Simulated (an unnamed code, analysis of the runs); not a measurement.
# From contact to tunnelling in a linear Y chain, part 3 of 4

Wanted: the passage from contact to tunnelling in a linear Y chain.

unnamed code; DFT PBE, plane waves, PAW; relaxation of a chain's period (the session's first sound run).

So far, conductance of the junction (G₀): step 4 (transmission, stretch of the bond -0.2 Å, k-mesh 1×1×4) 3.90; step 5 (stretch of the bond 0.3 Å) 3.77.

### Step 7. Transmission, stretch of the bond 0.7 Å, k-mesh 1×1×4

This step: DFT PBE, plane waves, PAW; transmission of a junction in a chain (unnamed code).

The bond is now opened by 0.7 Å, the other bonds kept.

The cell differs from the one that the last finished run ended in (c 36.154 → 36.554 Å).

input.yaml

```yaml
crystal:
  lattice:
    - [7.5, 0.0, 0.0]
    - [0.0, 7.5, 0.0]
    - [0.0, 0.0, 36.5542936312]
  atoms:
    - { symbol: "Y", position: [0.5, 0.5, 0.0] }
    - { symbol: "Y", position: [0.5, 0.5, 0.081737534] }
    - { symbol: "Y", position: [0.5, 0.5, 0.163475067] }
    - { symbol: "Y", position: [0.5, 0.5, 0.245212601] }
    - { symbol: "Y", position: [0.5, 0.5, 0.326950134] }
    - { symbol: "Y", position: [0.5, 0.5, 0.408687668] }
    - { symbol: "Y", position: [0.5, 0.5, 0.509574799] }
    - { symbol: "Y", position: [0.5, 0.5, 0.591312332] }
    - { symbol: "Y", position: [0.5, 0.5, 0.673049866] }
    - { symbol: "Y", position: [0.5, 0.5, 0.754787399] }
    - { symbol: "Y", position: [0.5, 0.5, 0.836524933] }
    - { symbol: "Y", position: [0.5, 0.5, 0.918262466] }
kpoints:
  mp_grid: { grid: [1, 1, 4] }
scf:
  occupations: { method: fermi_dirac, width: 0.05 }
hamiltonian:
  xc: pbe
output:
  transmission:
    e_range: [-2, 2]
    de: 0.035
    kmesh: [1, 1]
    reduced_basis: true
    leads: [[11, 0]]
  dos: { projected: true, e_range: [-4, 3] }
  write_potential: true
  write_density: true
  volumetric_format: npy
```

Command:

```sh
$ dft run input.yaml --threads 4 --pin off --max-ram 8192MiB --backend cpu --events-out ev --progress --plain --runs-dir out
```

Numbers of over 12 decimals in the logs are rounded to 6 here.

What it wrote:

```text
[...]
Crystal: 12 atoms, lattice volume = 2056.179 Å³
Basis set: ecut = 420 eV, 40179 PW (Γ)
Bands: 80, of which v1, the nominal top of the filled ones, is band 66 counted from 1 (65 counted from 0)
Symmetry: 16 space group operations
[...]
k-points: 3 of 4
[...]
basis      : 497 plane waves across, 46 finite elements along
  points     : 1, standing for a mesh of 1 x 1
[...]
filled         : 13.9 meV over the level at which it is neutral
    channels       : 4.000000e0 a spin
[...]
junction   : crystal 0 to crystal 0, -1.49 to 32.07 Å
    transmission   : 2.973469e0 a spin
[...]
conductance    : 4.0703e14 S/m² at 300 K (4.0687e14 on every other energy)
[...]
resistance     : 6.4188e-4 Ω µm² beyond half of each lead's own
[key lines of the parts left out:]
SCF converged after 10 iterations
Free energy (F): -46150.222617 eV
Fermi energy:    -0.429871 eV
```

Elapsed: 63 s, on 4 threads of Intel Xeon Platinum 8259CL at 2.50GHz (Skylake/Cascade Lake), shared host; peak memory 2.9 GiB; 3.8 min of CPU time.

The conductance is 2.95 G₀, with 4 channels a spin open in the lead. The conductance is 0.78 times that of the last run that gave one. The lead's Hamiltonian steps by 21.0 meV, which the program lets pass, though it counts in the error estimate.

### Step 8. Transmission, stretch of the bond 1.2 Å, k-mesh 1×1×4

The bond is now opened by 1.2 Å, the other bonds kept.

The cell differs from the one that the last finished run ended in (c 36.554 → 37.054 Å).

input.yaml, the sections that differ from step 7:

```yaml
crystal:
  lattice:
    - [7.5, 0.0, 0.0]
    - [0.0, 7.5, 0.0]
    - [0.0, 0.0, 37.0542936312]
  atoms:
    - { symbol: "Y", position: [0.5, 0.5, 0.0] }
    - { symbol: "Y", position: [0.5, 0.5, 0.080634591] }
    - { symbol: "Y", position: [0.5, 0.5, 0.161269182] }
    - { symbol: "Y", position: [0.5, 0.5, 0.241903772] }
    - { symbol: "Y", position: [0.5, 0.5, 0.322538363] }
    - { symbol: "Y", position: [0.5, 0.5, 0.403172954] }
    - { symbol: "Y", position: [0.5, 0.5, 0.516192455] }
    - { symbol: "Y", position: [0.5, 0.5, 0.596827046] }
    - { symbol: "Y", position: [0.5, 0.5, 0.677461637] }
    - { symbol: "Y", position: [0.5, 0.5, 0.758096228] }
    - { symbol: "Y", position: [0.5, 0.5, 0.838730818] }
    - { symbol: "Y", position: [0.5, 0.5, 0.919365409] }
# kpoints, scf, hamiltonian, output: as in step 7
```

What it wrote:

```text
[...]
Crystal: 12 atoms, lattice volume = 2084.304 Å³
Basis set: ecut = 420 eV, 40755 PW (Γ)
Bands: 80, of which v1, the nominal top of the filled ones, is band 66 counted from 1 (65 counted from 0)
Symmetry: 16 space group operations
[...]
k-points: 3 of 4
[...]
basis      : 497 plane waves across, 46 finite elements along
  points     : 1, standing for a mesh of 1 x 1
[...]
filled         : 17.1 meV over the level at which it is neutral
    channels       : 4.000000e0 a spin
[...]
junction   : crystal 0 to crystal 0, -1.49 to 32.57 Å
    transmission   : 1.873476e0 a spin
[...]
conductance    : 2.5561e14 S/m² at 300 K (2.5546e14 on every other energy)
[...]
resistance     : 2.0973e-3 Ω µm² beyond half of each lead's own
[key lines of the parts left out:]
SCF converged after 11 iterations
Free energy (F): -46149.991131 eV
Fermi energy:    -0.464086 eV
```

The job ended after 62 s (4 threads; peak memory 2.9 GiB; 3.6 min of CPU time).

The conductance is 1.86 G₀, with 4 channels a spin open in the lead. The conductance is 0.63 times that of the last run that gave one. The lead's Hamiltonian steps by 27.4 meV, which the program calls too much for a lead.

### Step 9. Transmission between the leads, stretch of the bond 1.8 Å, k-mesh 1×1×4

The bond is now opened by 1.8 Å, the other bonds kept.

The cell differs from the one that the last finished run ended in (c 37.054 → 37.654 Å).

input.yaml

```yaml
crystal:
  lattice:
    - [7.5, 0.0, 0.0]
    - [0.0, 7.5, 0.0]
    - [0.0, 0.0, 37.6542936312]
  atoms:
    - { symbol: "Y", position: [0.5, 0.5, 0.0] }
    - { symbol: "Y", position: [0.5, 0.5, 0.079349724] }
    - { symbol: "Y", position: [0.5, 0.5, 0.158699448] }
    - { symbol: "Y", position: [0.5, 0.5, 0.238049172] }
    - { symbol: "Y", position: [0.5, 0.5, 0.317398896] }
    - { symbol: "Y", position: [0.5, 0.5, 0.396748619] }
    - { symbol: "Y", position: [0.5, 0.5, 0.523901657] }
    - { symbol: "Y", position: [0.5, 0.5, 0.603251381] }
    - { symbol: "Y", position: [0.5, 0.5, 0.682601104] }
    - { symbol: "Y", position: [0.5, 0.5, 0.761950828] }
    - { symbol: "Y", position: [0.5, 0.5, 0.841300552] }
    - { symbol: "Y", position: [0.5, 0.5, 0.920650276] }
kpoints:
  mp_grid: { grid: [1, 1, 4] }
scf:
  occupations: { method: fermi_dirac, width: 0.05 }
hamiltonian:
  xc: pbe
output:
  transmission:
    e_range: [-2, 2]
    de: 0.035
    kmesh: [1, 1]
    reduced_basis: true
    leads: [[11, 0]]
  dos: { projected: true, e_range: [-4, 3] }
  write_potential: true
  write_density: true
  volumetric_format: npy
  elf: true
```

What it wrote:

```text
[...]
Crystal: 12 atoms, lattice volume = 2118.054 Å³
Basis set: ecut = 420 eV, 41485 PW (Γ)
Bands: 80, of which v1, the nominal top of the filled ones, is band 66 counted from 1 (65 counted from 0)
Symmetry: 16 space group operations
[...]
k-points: 3 of 4
[...]
basis      : 497 plane waves across, 47 finite elements along
  points     : 1, standing for a mesh of 1 x 1
[...]
filled         : 19.5 meV over the level at which it is neutral
    channels       : 4.000000e0 a spin
[...]
junction   : crystal 0 to crystal 0, -1.49 to 33.17 Å
    transmission   : 1.058324e0 a spin
[...]
conductance    : 1.4530e14 S/m² at 300 K (1.4530e14 on every other energy)
[...]
resistance     : 5.0674e-3 Ω µm² beyond half of each lead's own
[key lines of the parts left out:]
SCF converged after 12 iterations
Free energy (F): -46149.756782 eV
Fermi energy:    -0.503546 eV
```

Run time: 64 s. Hardware: 4 threads; peak memory 2.9 GiB.

Transmission, one spin against energy, zero at the Fermi level:

energy (eV), transmission, one spin and a bar from the least value:
```
   -2.000       0.32 
   -1.895       0.42 ##
   -1.790       0.55 ####
   -1.685       0.66 ######
   -1.615       0.71 ######
   -1.510       0.73 #######
   -1.405       0.70 ######
   -1.300       0.66 ######
   -1.195       0.63 #####
   -1.090       0.62 #####
   -0.985       0.61 #####
   -0.915       0.62 #####
   -0.810       0.62 #####
   -0.705       0.63 #####
   -0.600       0.64 #####
   -0.495       0.64 #####
   -0.390       0.69 ######
   -0.285       0.71 ######
   -0.215       0.75 #######
   -0.110       0.92 ##########
   -0.005       1.06 ############
    0.100       1.12 #############
    0.205       1.15 ##############
    0.310       1.18 ##############
    0.415       1.18 ##############
    0.485       2.16 ##############################
    0.590       1.48 ###################
    0.695       1.27 ###############
    0.730       1.49 ###################
    0.800       1.24 ###############
    0.905       1.19 ##############
    1.010       1.19 ##############
    1.115       1.18 ##############
    1.185       1.13 #############
    1.290       1.03 ############
    1.395       1.03 ############
    1.500       1.04 ############
    1.605       1.03 ############
    1.710       0.93 ##########
    1.815       0.88 #########
    1.885       0.99 ###########
    1.920       1.01 ###########
```

The conductance is 1.05 G₀, with 4 channels a spin open in the lead. The conductance is 0.57 times that of the last run that gave one. The lead's Hamiltonian steps by 30.8 meV, which the program calls too much for a lead. The largest term of the program's error estimate is 5 %.

### Step 10. Landauer integrals

This step: Landauer integrals over the computed T(E), interpolated linearly between its energies (analysis of the runs above).

This step gave:

| Quantity | Value |
| --- | --- |
| conductance at 300 K, interpolated from T(E) | 1.054 G₀ |
| thermopower at 300 K | -6.248 μV/K |
| Lorenz number over L0 | 0.9775 |

T(E) held rigid; rough near sharp steps of T(E). The conductance at 300 K by shift of the leads' level:

| shift of the leads' level (eV) | conductance at 300 K (G₀) |
| --- | --- |
| -1.65 | 0.683 |
| -1.55 | 0.720 |
| -1.40 | 0.698 |
| -1.30 | 0.664 |
| -1.20 | 0.635 |
| -1.10 | 0.618 |
| -0.95 | 0.614 |
| -0.85 | 0.620 |
| -0.75 | 0.628 |
| -0.65 | 0.633 |
| -0.50 | 0.643 |
| -0.40 | 0.679 |
| -0.30 | 0.715 |
| -0.15 | 0.851 |
| -0.05 | 1.00 |
| 0.05 | 1.09 |
| 0.15 | 1.14 |
| 0.30 | 1.17 |
| 0.40 | 1.24 |
| 0.50 | 1.74 |
| 0.65 | 1.38 |
| 0.75 | 1.33 |
| 0.85 | 1.21 |
| 0.95 | 1.19 |
| 1.10 | 1.18 |
| 1.20 | 1.12 |
| 1.30 | 1.05 |
| 1.40 | 1.03 |
| 1.55 | 1.03 |
| 1.65 | 0.986 |

T(E) held rigid; rough near sharp steps of T(E). Thermopower at 300 K against shift of the leads' level:

shift of the leads' level (eV), thermopower at 300 K (μV/K) and a bar from the least value:
```
    -1.65       -6.7 #########
    -1.55       -1.2 ##############
    -1.45        2.3 ##################
    -1.40        3.2 ###################
    -1.30        3.7 ####################
    -1.20        2.7 ###################
    -1.10        1.2 #################
    -1.05        0.6 ################
    -0.95       -0.5 ###############
    -0.85       -0.9 ###############
    -0.75       -0.8 ###############
    -0.65       -0.5 ###############
    -0.60       -0.5 ###############
    -0.50       -2.2 #############
    -0.40       -4.7 ###########
    -0.30       -3.8 ############
    -0.20      -10.7 ####
    -0.15      -12.8 ##
    -0.05       -9.1 ######
     0.05       -4.2 ###########
     0.15       -2.3 #############
     0.20       -1.8 ##############
     0.30       -1.5 ##############
     0.40      -14.9 
     0.50       -8.0 #######
     0.60       13.5 ##############################
     0.65        7.7 ########################
     0.75        5.5 ######################
     0.85        3.9 ####################
     0.95        0.2 ################
     1.05        0.6 ################
     1.10        2.4 ##################
     1.20        4.5 ####################
     1.30        3.4 ###################
     1.40        0.0 ################
     1.45        0.0 ################
     1.55        1.1 #################
     1.65        7.9 ########################
```

The two levels move by half the bias each and T(E) is held rigid. Table of current from the zero-bias T(E) by bias:

```csv
bias (V),current from the zero-bias T(E) (μA)
0.000,0
0.100,8.15
0.200,16.2
0.300,24.0
0.400,31.6
0.500,39.0
0.600,46.3
0.700,53.6
0.800,61.0
0.900,68.7
1.000,77.6
1.100,86.7
1.200,95.3
1.300,103
1.400,111
1.500,119
1.600,126
1.700,133
1.800,140
1.900,147
2.000,154
```

The thermopower is -6.25 μV/K. The Lorenz ratio is 0.98, where the Wiedemann-Franz law gives 1. Moving the level by up to 0.1 eV either way gives -12 to -3.0 μV/K.

### Step 11. Transmission, stretch of the bond 2.5 Å, k-mesh 1×1×4

This step: DFT PBE, plane waves, PAW; transmission of a junction in a chain (unnamed code).

The bond is now opened by 2.5 Å, the other bonds kept.

The cell differs from the one that the last finished run ended in (c 37.654 → 38.354 Å).

input.yaml

```yaml
crystal:
  lattice:
    - [7.5, 0.0, 0.0]
    - [0.0, 7.5, 0.0]
    - [0.0, 0.0, 38.3542936312]
  atoms:
    - { symbol: "Y", position: [0.5, 0.5, 0.0] }
    - { symbol: "Y", position: [0.5, 0.5, 0.077901521] }
    - { symbol: "Y", position: [0.5, 0.5, 0.155803042] }
    - { symbol: "Y", position: [0.5, 0.5, 0.233704562] }
    - { symbol: "Y", position: [0.5, 0.5, 0.311606083] }
    - { symbol: "Y", position: [0.5, 0.5, 0.389507604] }
    - { symbol: "Y", position: [0.5, 0.5, 0.532590875] }
    - { symbol: "Y", position: [0.5, 0.5, 0.610492396] }
    - { symbol: "Y", position: [0.5, 0.5, 0.688393917] }
    - { symbol: "Y", position: [0.5, 0.5, 0.766295438] }
    - { symbol: "Y", position: [0.5, 0.5, 0.844196958] }
    - { symbol: "Y", position: [0.5, 0.5, 0.922098479] }
kpoints:
  mp_grid: { grid: [1, 1, 4] }
scf:
  occupations: { method: fermi_dirac, width: 0.05 }
hamiltonian:
  xc: pbe
output:
  transmission:
    e_range: [-2, 2]
    de: 0.035
    kmesh: [1, 1]
    reduced_basis: true
    leads: [[11, 0]]
  dos: { projected: true, e_range: [-4, 3] }
  write_potential: true
  write_density: true
  volumetric_format: npy
```

What it wrote:

```text
[...]
Crystal: 12 atoms, lattice volume = 2157.429 Å³
Basis set: ecut = 420 eV, 42217 PW (Γ)
Bands: 80, of which v1, the nominal top of the filled ones, is band 66 counted from 1 (65 counted from 0)
Symmetry: 16 space group operations
[...]
k-points: 3 of 4
[...]
basis      : 497 plane waves across, 48 finite elements along
  points     : 1, standing for a mesh of 1 x 1
[...]
filled         : 20.9 meV over the level at which it is neutral
    channels       : 4.000000e0 a spin
[...]
junction   : crystal 0 to crystal 0, -1.49 to 33.87 Å
    transmission   : 5.253514e-1 a spin
[...]
conductance    : 7.2967e13 S/m² at 300 K (7.3037e13 on every other energy)
[...]
resistance     : 1.1890e-2 Ω µm² beyond half of each lead's own
[key lines of the parts left out:]
SCF converged after 11 iterations
Free energy (F): -46149.579979 eV
Fermi energy:    -0.544321 eV
```

Run time: 76 s. Hardware: 4 threads; peak memory 3 GiB.

The conductance is 0.530 G₀, with 4 channels a spin open in the lead. The conductance is 0.50 times that of the last run that gave one. The lead's Hamiltonian steps by 33.0 meV, which the program calls too much for a lead. The largest term of the program's error estimate is 11 %.

### Step 12. Transmission between the leads, stretch of the bond 3.3 Å, k-mesh 1×1×4

The bond is now opened by 3.3 Å, the other bonds kept.

The cell differs from the one that the last finished run ended in (c 38.354 → 39.154 Å).

input.yaml, the sections that differ from step 11:

```yaml
crystal:
  lattice:
    - [7.5, 0.0, 0.0]
    - [0.0, 7.5, 0.0]
    - [0.0, 0.0, 39.1542936312]
  atoms:
    - { symbol: "Y", position: [0.5, 0.5, 0.0] }
    - { symbol: "Y", position: [0.5, 0.5, 0.076309838] }
    - { symbol: "Y", position: [0.5, 0.5, 0.152619676] }
    - { symbol: "Y", position: [0.5, 0.5, 0.228929514] }
    - { symbol: "Y", position: [0.5, 0.5, 0.305239352] }
    - { symbol: "Y", position: [0.5, 0.5, 0.38154919] }
    - { symbol: "Y", position: [0.5, 0.5, 0.542140972] }
    - { symbol: "Y", position: [0.5, 0.5, 0.61845081] }
    - { symbol: "Y", position: [0.5, 0.5, 0.694760648] }
    - { symbol: "Y", position: [0.5, 0.5, 0.771070486] }
    - { symbol: "Y", position: [0.5, 0.5, 0.847380324] }
    - { symbol: "Y", position: [0.5, 0.5, 0.923690162] }
# kpoints, scf, hamiltonian, output: as in step 11
```

What it wrote:

```text
[...]
Crystal: 12 atoms, lattice volume = 2202.429 Å³
Basis set: ecut = 420 eV, 43171 PW (Γ)
Bands: 80, of which v1, the nominal top of the filled ones, is band 66 counted from 1 (65 counted from 0)
Symmetry: 16 space group operations
[...]
k-points: 3 of 4
[...]
basis      : 497 plane waves across, 49 finite elements along
  points     : 1, standing for a mesh of 1 x 1
[...]
filled         : 21.2 meV over the level at which it is neutral
    channels       : 4.000000e0 a spin
[...]
junction   : crystal 0 to crystal 0, -1.49 to 34.67 Å
    transmission   : 1.911808e-1 a spin
[...]
conductance    : 2.6799e13 S/m² at 300 K (2.6844e13 on every other energy)
[...]
resistance     : 3.5500e-2 Ω µm² beyond half of each lead's own
[key lines of the parts left out:]
SCF converged after 11 iterations
Free energy (F): -46149.483905 eV
Fermi energy:    -0.586294 eV
```

It took 73 s on 4 threads; peak memory 3.1 GiB.

The conductance is 0.195 G₀, with 4 channels a spin open in the lead. The conductance is 0.37 times that of the last run that gave one. The lead's Hamiltonian steps by 34.1 meV, which the program calls too much for a lead. The largest term of the program's error estimate is 15 %.

### Step 13. The open system, stretch of the bond 4.2 Å, k-mesh 1×1×3

The bond is now opened by 4.2 Å, the other bonds kept.

The cell differs from the one that the last finished run ended in (c 39.154 → 40.054 Å).

input.yaml, the sections that differ from step 12:

```yaml
crystal:
  lattice:
    - [7.5, 0.0, 0.0]
    - [0.0, 7.5, 0.0]
    - [0.0, 0.0, 40.0542936312]
  atoms:
    - { symbol: "Y", position: [0.5, 0.5, 0.0] }
    - { symbol: "Y", position: [0.5, 0.5, 0.074595194] }
    - { symbol: "Y", position: [0.5, 0.5, 0.149190388] }
    - { symbol: "Y", position: [0.5, 0.5, 0.223785582] }
    - { symbol: "Y", position: [0.5, 0.5, 0.298380776] }
    - { symbol: "Y", position: [0.5, 0.5, 0.37297597] }
    - { symbol: "Y", position: [0.5, 0.5, 0.552428836] }
    - { symbol: "Y", position: [0.5, 0.5, 0.62702403] }
    - { symbol: "Y", position: [0.5, 0.5, 0.701619224] }
    - { symbol: "Y", position: [0.5, 0.5, 0.776214418] }
    - { symbol: "Y", position: [0.5, 0.5, 0.850809612] }
    - { symbol: "Y", position: [0.5, 0.5, 0.925404806] }
kpoints:
  mp_grid: { grid: [1, 1, 3] }
# scf, hamiltonian, output: as in step 12
```

What it wrote:

```text
[...]
Crystal: 12 atoms, lattice volume = 2253.054 Å³
Basis set: ecut = 420 eV, 44101 PW (Γ)
Bands: 80, of which v1, the nominal top of the filled ones, is band 66 counted from 1 (65 counted from 0)
Symmetry: 16 space group operations
[...]
k-points: 2 of 3
[...]
basis      : 497 plane waves across, 50 finite elements along
  points     : 1, standing for a mesh of 1 x 1
[...]
filled         : 21.0 meV over the level at which it is neutral
    channels       : 4.000000e0 a spin
[...]
junction   : crystal 0 to crystal 0, -1.49 to 35.57 Å
    transmission   : 4.955633e-2 a spin
[...]
conductance    : 6.9815e12 S/m² at 300 K (6.9958e12 on every other energy)
[...]
resistance     : 1.4142e-1 Ω µm² beyond half of each lead's own
[key lines of the parts left out:]
SCF converged after 12 iterations
Free energy (F): -46149.447547 eV
Fermi energy:    -0.633134 eV
```

Run time: 68 s. Hardware: 4 threads; peak memory 2.4 GiB.

The transmission, one spin by energy, zero at the Fermi level:

```csv
energy (eV),"transmission, one spin"
-2.00,0.00256
-1.90,0.00397
-1.79,0.00654
-1.69,0.0103
-1.58,0.0140
-1.48,0.0158
-1.37,0.0159
-1.23,0.0156
-1.12,0.0161
-1.02,0.0174
-0.92,0.0193
-0.81,0.0217
-0.70,0.0244
-0.60,0.0271
-0.49,0.0296
-0.39,0.0320
-0.28,0.0339
-0.18,0.0351
-0.07,0.0419
-0.01,0.0496
0.07,0.0593
0.17,0.0801
0.28,0.111
0.38,0.153
0.48,0.230
0.59,0.255
0.69,0.306
0.80,0.357
0.91,0.403
1.01,0.438
1.11,0.459
1.22,0.467
1.25,0.468
1.36,0.465
1.47,0.454
1.57,0.427
1.68,0.352
1.78,0.349
1.89,0.964
1.92,0.994
1.99,0.782
```

The conductance is 0.0507 G₀, with 4 channels a spin open in the lead. The conductance is 0.26 times that of the last run that gave one. The lead's Hamiltonian steps by 34.4 meV, which the program calls too much for a lead. The largest term of the program's error estimate is 17 %.

(Part 3 of 4 ends here.)

[Logs are printed without paths, hosts, clocks, repeated set-up lines and the standing remarks that a program may print on its own settings, such as how far it seeks lower states.]

[Hosts, paths, dates, database ids (printed as entryN), source tags and the programs' standing remarks are cut or masked in the printed files.]
